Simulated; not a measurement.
## The F-CC-F chair bilayer (AA) between two gates

Wanted: Fermi level and gate voltage of the F-CC-F chair bilayer (AA) as it is charged.

Method: plane-wave DFT, PBE-D3(BJ), built-in PAW.

## Step 1: The starting structure

The cell holds 8 atoms: 4 F and 4 C. Its edges and angles: a = 2.508 Å, b = 2.508 Å, c = 49.033 Å, α = 90.0°, β = 90.0°, γ = 120.0°. Regions: layer 1: F-CC-F chair, 4 atoms (2 F and 2 C); layer 2: F-CC-F chair, 4 atoms (2 F and 2 C). Vacuum lies along c.

As a file:

```cif
data_structure
_symmetry_space_group_name_H-M 'P 1'
_symmetry_Int_Tables_number 1
_cell_length_a 2.5080
_cell_length_b 2.5080
_cell_length_c 49.0333
_cell_angle_alpha 90.000
_cell_angle_beta 90.000
_cell_angle_gamma 120.000
_cell_volume 267.10
loop_
_atom_site_label
_atom_site_type_symbol
_atom_site_fract_x
_atom_site_fract_y
_atom_site_fract_z
_atom_site_occupancy
F1 F 0.66667 0.33333 0.40789 1
C2 C 0.66667 0.33333 0.43501 1
C3 C 0.33333 0.66667 0.44534 1
F4 F 0.33333 0.66667 0.47247 1
F5 F 0.66667 0.33333 0.52753 1
C6 C 0.66667 0.33333 0.55466 1
C7 C 0.33333 0.66667 0.56499 1
F8 F 0.33333 0.66667 0.59211 1
```

## Step 2: Relaxation

The starting cell is a guess, so the in-plane lattice and the atoms are relaxed first, with the slab cut off from its images along the normal.

The input, input.yaml:

```yaml
crystal:
  lattice:
    - [2.508, 0.0, 0.0]
    - [-1.254, 2.1719917127, 0.0]
    - [0.0, 0.0, 49.0333333347]
  atoms:
    - { symbol: F, position: [0.6666666667, 0.3333333333, 0.407885792] }
    - { symbol: C, position: [0.6666666667, 0.3333333333, 0.4350101972] }
    - { symbol: C, position: [0.3333333333, 0.6666666667, 0.4453433039] }
    - { symbol: F, position: [0.3333333333, 0.6666666667, 0.4724677091] }
    - { symbol: F, position: [0.6666666667, 0.3333333333, 0.5275322909] }
    - { symbol: C, position: [0.6666666667, 0.3333333333, 0.5546566961] }
    - { symbol: C, position: [0.3333333333, 0.6666666667, 0.5649898028] }
    - { symbol: F, position: [0.3333333333, 0.6666666667, 0.592114208] }
  periodic: [true, true, false]
kpoints:
  mp_grid: { grid: [18, 18, 1] }
hamiltonian:
  xc: pbe
  dispersion: d3bj
scf:
  occupations: { method: fermi_dirac, width: 0.05 }
  convergence: { dr2_threshold: 1.0e-09 }
relax:
  f_tol: 0.004
  max_steps: 90
  cell: {}
output:
  write_potential: true
  write_density: true
  volumetric_format: npy
```

Started as:

```
$ dft run input.yaml --threads 4 --pin off --max-ram 6144MiB --backend cpu --events-out ev --progress --plain --runs-dir out
```

Numbers of over 12 decimals in the logs are rounded to 6 here.

The log of the run:

```text
Warning: relax.cell: scf.convergence.dr2_threshold = 1e-9 eV is looser than the 2.20831122508e-10 eV advised for a relaxation that steers and ends on the stress (1e-10 eV for each atom of the cell: 8, times the square of relax.cell.stress_2d_tol = 0.05 N/m over 19.0 Å (the atoms' height at the walk's start and 5 Å past either face), 2.627e-2 GPa, over a crystal's default 0.05). What an SCF threshold leaves in a stress goes as its square root, and in the free energy as the threshold itself, and one threshold admits the most on a small cell: [figures from the program's tests cut] Set scf.convergence.dr2_threshold to 2.20831122508e-10 eV or tighter. [rest of the remark cut]
Engine: dft, x86_64-unknown-linux-gnu
Pseudopotentials: kind: paw
Pseudopotential: F, paw, valence charge 7, recommended cutoff 420 eV (normal), F.paw
Pseudopotential: C, paw, valence charge 4, recommended cutoff 420 eV (normal), C.paw
Functional definition: PBE
  parameter kappa = 0.804
  parameter beta = 0.066725
  exchange = pbe_x(kappa = kappa, mu = beta*pi^2/3)
  correlation = pbe_c(beta = beta)
Crystal: 8 atoms, lattice volume = 267.102 Å³
Basis set: ecut = 420 eV, 5233 PW (Γ), exchange–correlation on 36×36×720 points (8 copies of the dense FFT grid, shifted against one another)
Bands: 30, of which v1, the nominal top of the filled ones, is band 22 counted from 1 (21 counted from 0)
Symmetry: 12 space group operations
Space group: P-3m1 (ITA 164), of the structure as read, at distance tolerance 6.4e-5 Å
k-points: 37 of 324
Non-local potential: F, projectors of the file, l = 0: 2, l = 1: 2, l = 2: 1
Non-local potential: C, projectors of the file, l = 0: 2, l = 1: 2, l = 2: 1
PAW form: soft (Blöchl's): semilocal exchange-correlation on the pseudo side does not see the compensation charge
PAW one-centre angular grid: F, 110 points (default); XC on 64 Gauss nodes
PAW one-centre angular grid: C, 110 points (default); XC on 64 Gauss nodes
Initial density: superposition of atomic densities (neutral atoms: chi_scale 0, normalization atom), corrected by the library's trained network
Initial wavefunctions: pseudopotential atomic-orbital guess
Functional: x = pbe(κ = 0.804, μ = 0.219515), c = pbe(β = 0.066725)
SCF iter   1: F=—  HF=-4232.880033 eV  |F-HF|=—  |Δ(HF+E_count)|=         —  Δρ=4.64e-3  dr2=2.27e-2  ethr=1.77e-3  ⟨swp⟩=12.8  Hψ=8721  notcnv=0  defer=37
preconditioner: auto → Resta (q_TF=auto, 2.020 Å⁻¹)  ε∞=1.6  [insulator: Δε(μ)=3.167 eV  Ē_g=19.320 eV  σ=0.050 eV  W_gap=1.00  n_scr=30 (ndim 8)  ℏωp=15.1 eV  f_vac=0.760  D(μ)=0.00/eV (n_scr^D=0)  ε∞_Penn≈1.6  vacuum switching on, ρ_ref=2.7e-2 e/Å³]
SCF iter   2: F=—  HF=-4232.878168 eV  |F-HF|=—  |Δ(HF+E_count)|=   1.86e-3  Δρ=2.20e-3  dr2=5.09e-3  ethr=5.15e-5  ⟨swp⟩=4.3  Hψ=3098  notcnv=0  defer=111
SCF iter   3: F=—  HF=-4232.878688 eV  |F-HF|=—  |Δ(HF+E_count)|=   5.19e-4  Δρ=8.22e-4  dr2=1.10e-3  ethr=1.16e-5  ⟨swp⟩=2.9  Hψ=2201  notcnv=0  defer=110
SCF iter   4: F=—  HF=-4232.879097 eV  |F-HF|=—  |Δ(HF+E_count)|=   4.09e-4  Δρ=9.05e-5  dr2=1.20e-5  ethr=2.50e-6  ⟨swp⟩=4.2  Hψ=2569  notcnv=0  defer=110
SCF iter   5: F=—  HF=-4232.879130 eV  |F-HF|=—  |Δ(HF+E_count)|=   3.26e-5  Δρ=5.71e-5  dr2=9.34e-6  ethr=2.73e-8  ⟨swp⟩=3.6  Hψ=2821  notcnv=0  defer=116
SCF iter   6: F=—  HF=-4232.879134 eV  |F-HF|=—  |Δ(HF+E_count)|=   4.06e-6  Δρ=1.66e-5  dr2=5.57e-7  ethr=2.12e-8  ⟨swp⟩=2.3  Hψ=1624  notcnv=0  defer=116
SCF iter   7: F=—  HF=-4232.879075 eV  |F-HF|=—  |Δ(HF+E_count)|=   5.93e-5  Δρ=5.52e-6  dr2=3.78e-8  ethr=1.27e-9  ⟨swp⟩=3.6  Hψ=2271  notcnv=0  defer=116
SCF iter   8: F=—  HF=-4232.879075 eV  |F-HF|=—  |Δ(HF+E_count)|=   1.01e-7  Δρ=1.35e-6  dr2=4.11e-9  ethr=8.58e-11  ⟨swp⟩=3.1  Hψ=2235  notcnv=0  defer=116
SCF iter   9: F=-4232.879075 eV  HF=-4232.879075 eV  |F-HF|=4.00e-11  |Δ(HF+E_count)|=  9.23e-10  Δρ=4.76e-7  dr2=2.61e-10  ethr=2.27e-12  ⟨swp⟩=11.2  Hψ=8463  notcnv=0
SCF 1 converged in 9 iterations: F = -4232.879075 eV  dr2 = 2.61e-10
  greatest PAW one-centre occupation: 0.935 electrons in one spin orbital (limit 2), on the F atom at site 4 (counted from 0), in its partial waves of l = 0
relax step   1: F+E_penalty+E_count = -4232.87907474 eV  Δ(F+E_penalty+E_count) = +0.000e0 eV  max|allowed force component| = 1.755e0 eV/Å  Δτ_max = 0.0000 Å  P = +22.242 N/m  Ω = 267.102 Å³  fix = [c, alpha, beta]  reactions: c +0.000 N/m  (9 SCF iters, accepted)
Crystal: 8 atoms, lattice volume = 279.014 Å³
Basis set: ecut = 420 eV, 5593 PW (Γ), exchange–correlation on 36×36×720 points (8 copies of the dense FFT grid, shifted against one another)
Initial density: handed on by an earlier stage of this run
Initial wavefunctions: those handed on with the density
iter 1 solved again at ethr=1.89e-4 eV; its pass at ethr=3.10e-3 eV (dr2=8.32e-2 eV) is discarded
SCF iter   1: F=—  HF=-4233.192654 eV  |F-HF|=—  |Δ(HF+E_count)|=         —  Δρ=6.70e-3  dr2=8.41e-2  ethr=1.89e-4  ⟨swp⟩=3.9  Hψ=7816  notcnv=0  defer=10
preconditioner: auto → Resta (q_TF=auto, 2.005 Å⁻¹)  ε∞=1.6  [insulator: Δε(μ)=3.067 eV  Ē_g=18.832 eV  σ=0.050 eV  W_gap=1.00  n_scr=30 (ndim 8)  ℏωp=14.7 eV  f_vac=0.762  D(μ)=0.00/eV (n_scr^D=0)  ε∞_Penn≈1.6  vacuum switching on, ρ_ref=2.6e-2 e/Å³]
SCF iter   2: F=—  HF=-4233.169425 eV  |F-HF|=—  |Δ(HF+E_count)|=   2.32e-2  Δρ=2.91e-3  dr2=9.35e-3  ethr=1.89e-4  ⟨swp⟩=4.6  Hψ=2312  notcnv=0  defer=14
SCF iter   3: F=—  HF=-4233.169166 eV  |F-HF|=—  |Δ(HF+E_count)|=   2.59e-4  Δρ=1.16e-3  dr2=1.71e-3  ethr=2.13e-5  ⟨swp⟩=2.8  Hψ=2607  notcnv=0  defer=19
SCF iter   4: F=—  HF=-4233.168949 eV  |F-HF|=—  |Δ(HF+E_count)|=   2.17e-4  Δρ=3.55e-4  dr2=1.52e-4  ethr=3.88e-6  ⟨swp⟩=3.1  Hψ=2205  notcnv=0  defer=21
SCF iter   5: F=—  HF=-4233.169012 eV  |F-HF|=—  |Δ(HF+E_count)|=   6.26e-5  Δρ=9.06e-5  dr2=1.99e-5  ethr=3.45e-7  ⟨swp⟩=3.1  Hψ=2362  notcnv=0  defer=22
SCF iter   6: F=—  HF=-4233.169036 eV  |F-HF|=—  |Δ(HF+E_count)|=   2.41e-5  Δρ=3.62e-5  dr2=3.29e-6  ethr=4.53e-8  ⟨swp⟩=3.2  Hψ=2170  notcnv=0  defer=22
SCF iter   7: F=—  HF=-4233.168976 eV  |F-HF|=—  |Δ(HF+E_count)|=   6.02e-5  Δρ=1.03e-5  dr2=1.61e-7  ethr=7.47e-9  ⟨swp⟩=2.9  Hψ=2025  notcnv=0  defer=22
SCF iter   8: F=—  HF=-4233.168976 eV  |F-HF|=—  |Δ(HF+E_count)|=   1.63e-7  Δρ=3.59e-6  dr2=1.34e-8  ethr=3.66e-10  ⟨swp⟩=3.1  Hψ=2351  notcnv=0  defer=23
SCF iter   9: F=-4233.168976 eV  HF=-4233.168976 eV  |F-HF|=2.15e-10  |Δ(HF+E_count)|=   1.67e-8  Δρ=5.30e-7  dr2=3.47e-10  ethr=2.27e-12  ⟨swp⟩=9.4  Hψ=9449  notcnv=0
SCF 2 converged in 9 iterations: F = -4233.168976 eV  dr2 = 3.47e-10
[...]
relax step   6: F+E_penalty+E_count = -4233.21339991 eV  Δ(F+E_penalty+E_count) = -1.124e-4 eV  max|allowed force component| = 3.261e-3 eV/Å  Δτ_max = 0.0003 Å  P = +0.011 N/m  Ω = 284.555 Å³  energy of the carried Pulay correction = -3.331e-2 eV  fix = [c, alpha, beta]  reactions: c +0.000 N/m  (6 SCF iters, accepted)
relax step   7: F+E_penalty+E_count = -4233.26614437 eV  Δ(F+E_penalty+E_count) = -5.274e-2 eV  max|allowed force component| = 9.237e-3 eV/Å  Δτ_max = 0.0000 Å  P = +1.913 N/m  Ω = 284.555 Å³  fix = [c, alpha, beta]  reactions: c +0.000 N/m  stress off target by 1.91e0 N/m on what of the cell is left free  SCF on the basis re-selected at this cell (its energy is not comparable with the rows above)  (7 SCF iters)
relax step   8: F+E_penalty+E_count = -4233.26521229 eV  Δ(F+E_penalty+E_count) = +9.321e-4 eV  max|allowed force component| = 4.287e-4 eV/Å  Δτ_max = 0.0013 Å  P = +0.226 N/m  Ω = 286.290 Å³  energy of the carried Pulay correction = -3.285e-3 eV  fix = [c, alpha, beta]  reactions: c +0.000 N/m  (8 SCF iters, accepted)
relax step   9: F+E_penalty+E_count = -4233.26479107 eV  Δ(F+E_penalty+E_count) = +4.212e-4 eV  max|allowed force component| = 1.077e-4 eV/Å  Δτ_max = 0.0005 Å  P = +0.003 N/m  Ω = 286.524 Å³  energy of the carried Pulay correction = -3.741e-3 eV  fix = [c, alpha, beta]  reactions: c +0.000 N/m  (7 SCF iters, accepted)
relax step  10: F+E_penalty+E_count = -4233.26867749 eV  Δ(F+E_penalty+E_count) = -3.886e-3 eV  max|allowed force component| = 5.586e-4 eV/Å  Δτ_max = 0.0000 Å  P = +0.056 N/m  Ω = 286.524 Å³  fix = [c, alpha, beta]  reactions: c +0.000 N/m  stress off target by 5.61e-2 N/m on what of the cell is left free  SCF on the basis re-selected at this cell (its energy is not comparable with the rows above)  (5 SCF iters)
relax step  11: F+E_penalty+E_count = -4233.26857220 eV  Δ(F+E_penalty+E_count) = +1.053e-4 eV  max|allowed force component| = 3.618e-5 eV/Å  Δτ_max = 0.0002 Å  P = +0.000 N/m  Ω = 286.583 Å³  energy of the carried Pulay correction = -1.074e-4 eV  fix = [c, alpha, beta]  reactions: c +0.000 N/m  (6 SCF iters, accepted)
iter 1 solved again at ethr=1.72e-7 eV; its pass at ethr=3.10e-3 eV (dr2=7.57e-5 eV) is discarded
SCF iter   1: F=—  HF=-4233.268638 eV  |F-HF|=—  |Δ(HF+E_count)|=         —  Δρ=1.96e-6  dr2=1.96e-9  ethr=1.72e-7  ⟨swp⟩=5.8  Hψ=13228  notcnv=0
eigensolver tolerance schedule: the retry pair's looser diagonalisation over-reported the residual by 38632.90 of it (diagonalisation noise at an unbounded share of the residual, at the tolerance the schedule requests for it); recorded, not acted on — ethr = c·dr2/N_el stays at c = 1.0e-1
preconditioner: auto → Resta (q_TF=auto, 1.996 Å⁻¹)  ε∞=1.6  [insulator: Δε(μ)=3.090 eV  Ē_g=18.420 eV  σ=0.050 eV  W_gap=1.00  n_scr=30 (ndim 8)  ℏωp=14.5 eV  f_vac=0.760  D(μ)=0.00/eV (n_scr^D=0)  ε∞_Penn≈1.6  vacuum switching on, ρ_ref=2.5e-2 e/Å³]
SCF iter   2: F=—  HF=-4233.268679 eV  |F-HF|=—  |Δ(HF+E_count)|=   4.15e-5  Δρ=7.39e-7  dr2=3.68e-10  ethr=2.27e-12  ⟨swp⟩=18.6  Hψ=13543  notcnv=0
SCF iter   3: F=-4233.268679 eV  HF=-4233.268679 eV  |F-HF|=1.80e-10  |Δ(HF+E_count)|=  3.63e-10  Δρ=3.75e-7  dr2=7.93e-11  ethr=1.00e-12  ⟨swp⟩=7.8  Hψ=7428  notcnv=0
SCF 12 converged in 3 iterations: F = -4233.268679 eV  dr2 = 7.93e-11
relax step  12: F+E_penalty+E_count = -4233.26867936 eV  Δ(F+E_penalty+E_count) = -1.072e-4 eV  max|allowed force component| = 6.711e-5 eV/Å  Δτ_max = 0.0000 Å  P = +0.001 N/m  Ω = 286.583 Å³  fix = [c, alpha, beta]  reactions: c +0.000 N/m  stress off target by 1.30e-3 N/m on what of the cell is left free  SCF on the basis re-selected at this cell (its energy is not comparable with the rows above)  (3 SCF iters)
basis re-selected at this cell: Δ(F+E_penalty+E_count) = -1.072e-4 eV, ΔP = +0.001 N/m vs the last step (what re-selecting the basis moved, of the pressure what is left beyond the Pulay correction that the steps carried, after the strain that the cell walked since its last selection, with what the two solves' SCF thresholds leave and, on support functions, any second-order correction that the steps lacked; it is no m [...]
WARN: The output density's exchange-correlation potential varies sharply where the density is thin. Do not read a vacuum level from v_tot or v_xc, or from such a field of the output density. On a cell that repeats whose density bears no net charge and no dipole along the vacuum's axis use v_es (v_loc + v_h of the components); under efield.dipole_correction with no amplitude use v_es + v_field, which holds any externa [...]
SCF converged after 3 iterations
Free energy (F): -4233.268679 eV
Harris-Foulkes:  -4233.268679 eV  (|F-HF|=1.80e-10)
Internal energy: -4233.268679 eV  (E = F + TS)
E sigma→0 (E₀):  -4233.268679 eV
Fermi energy:    -6.105242 eV
--- Per-component energies (eV) ---
  E_band       = -764.588976
  E_kinetic    = 1183.141642
  E_local      = -257546.565809  (includes V_loc(G=0)·N_el)
  E_nonlocal   = 399.047184
  E_hartree    = 128066.112100
  E_xc         = -508.206666
  E_vxc        = -643.418349  (∫ρ·V_xc dr)
  E_paw        = -1197.472534  (= ΣΔE_a)
  E_vpaw       = -289.025285  (= ΣTr[D̂ρ^β])
  E_aug_tail   = 0.008284  (compensation charges beyond the density's cutoff)
  E_ewald      = 125371.312274
  E_disp       = -0.645155  (pairwise vdW)
  E_smearing   = -0.000000  (= −TS)
  E_closure    = 0.000000  (closes the sum)
  Σ components = -4233.268679   (vs F -4233.268679, Δ=0.00e0)
--- Forces (eV/Å), atoms counted from 1 ---
  atom   1  F      0.00000000    -0.00000000     0.00004241
  atom   2  C      0.00000000     0.00000000    -0.00006711
  atom   3  C      0.00000000    -0.00000000     0.00005888
  atom   4  F      0.00000000     0.00000000    -0.00005983
  atom   5  F      0.00000000    -0.00000000     0.00005983
  atom   6  C     -0.00000000     0.00000000    -0.00005888
  atom   7  C      0.00000000    -0.00000000     0.00006711
  atom   8  F     -0.00000000     0.00000000    -0.00004241
  max |Σ_I F_I| component: 6.94e-17 eV/Å
--- 2D stress c σ (N/m, compression-positive) ---
        0.001299      -0.000000      -0.000000
       -0.000000       0.001299       0.000000
       -0.000000       0.000000       0.000000
  P = ½ c Tr σ = 0.0013 N/m
--- Band table (eV; the first three rows and the last of 37) ---
  k-point 0: bands = [... 18 lower, -7.6989, -7.6989, -7.6929, -7.6929, -4.6029, -4.3317, -0.2935, -0.2935, ... 4 higher]
  k-point 1: bands = [... 18 lower, -7.9193, -7.9124, -7.7769, -7.7698, -4.4246, -4.1515, -0.2774, -0.2699, ... 4 higher]
  k-point 2: bands = [... 18 lower, -8.4587, -8.4520, -7.9771, -7.9678, -4.0075, -3.7408, -0.2264 (-0.2264°), -0.1927 (-0.1927°), ... 4 higher]
  k-point 36: bands = [... 18 lower, -11.3289, -11.3289, -10.7333, -10.6639, 1.2291, 1.2291, 1.2861, 1.2861, ... 4 higher]
  ° read free of the cell's end (the report's vacuum.weakly_bound_levels)
--- Relaxed structure (9 steps of the walk, 9 accepted, 3 SCFs on fresh bases) ---
  F+E_penalty+E_count = -4233.26867936 eV   max|allowed force component| = 6.711e-5 eV/Å   (the final SCF, on the basis selected at the relaxed cell)
  cell:  # Å, volume = 286.5831 Å³
    - [2.597851, 0, 0]
    - [-1.298926, 2.249805, 0]
    - [0, 0, 49.0333333347]
  atoms:
    - { symbol: F, position: [0.666667, 0.333333, 0.406455] }
    - { symbol: C, position: [0.666667, 0.333333, 0.434425] }
    - { symbol: C, position: [0.333333, 0.666667, 0.444462] }
    - { symbol: F, position: [0.333333, 0.666667, 0.472426] }
    - { symbol: F, position: [0.666667, 0.333333, 0.527574] }
    - { symbol: C, position: [0.666667, 0.333333, 0.555538] }
    - { symbol: C, position: [0.333333, 0.666667, 0.565575] }
    - { symbol: F, position: [0.333333, 0.666667, 0.593545] }
```

Wall time 61 s (4 threads of Intel Xeon 6975P-C (Granite Rapids), shared host); peak memory 0.85 GiB.

Step by step:

```csv
step,energy less that of the first step (eV),largest force component (eV/Å),volume (Å³)
1,0.0000,1.7545,267.10
2,-0.2899,0.8312,279.01
3,-0.3344,0.1545,283.75
4,-0.3335,0.0256,284.92
5,-0.3342,0.0101,284.61
6,-0.3343,0.0033,284.55
7*,-0.3871,0.0092,284.55
8,-0.3861,0.0004,286.29
9,-0.3857,0.0001,286.52
10*,-0.3896,0.0006,286.52
11,-0.3895,0.0000,286.58
12*,-0.3896,0.0001,286.58
```

Relaxation steps marked * repeat the geometry before them on a plane-wave basis chosen anew for their cell, so energy and pressure can jump there.

The run keeps the 12 symmetry operations that it works with, so distortions that break them were not tested.

| cell as run | before | after | change |
| --- | --- | --- | --- |
| a (Å) | 2.508 | 2.598 | +3.6 % |
| b (Å) | 2.508 | 2.598 | +3.6 % |

The atoms that moved most (Å, along periodic axes as changes of fractional coordinates times the final cell, across vacuum about the mean position):

```
atom     dx     dy      dz  length
  F8  0.000  0.000   0.070   0.070
  F1  0.000  0.000  -0.070   0.070
  C6  0.000  0.000   0.043   0.043
  C3  0.000  0.000  -0.043   0.043
  C2  0.000  0.000  -0.029   0.029
  C7  0.000  0.000   0.029   0.029
```

This step gave:

```
gap on the k-mesh : 3.090 eV
```

The lattice constant a goes from 2.508 to 2.598 Å.

[end of part 1 of 4]

[Logs are printed without paths, hosts, clocks, repeated set-up lines and the standing remarks that a program may print on its own settings, such as how far it seeks lower states.]

[Hosts, paths, dates, database ids (printed as entryN), source tags and the programs' standing remarks are cut or masked in the printed files.]

[Maps of the electrostatic potential energy from the program leave out the sawtooth potential of an applied field or a dipole correction, so their vacuum need not be flat; planar profiles and work functions include it.]
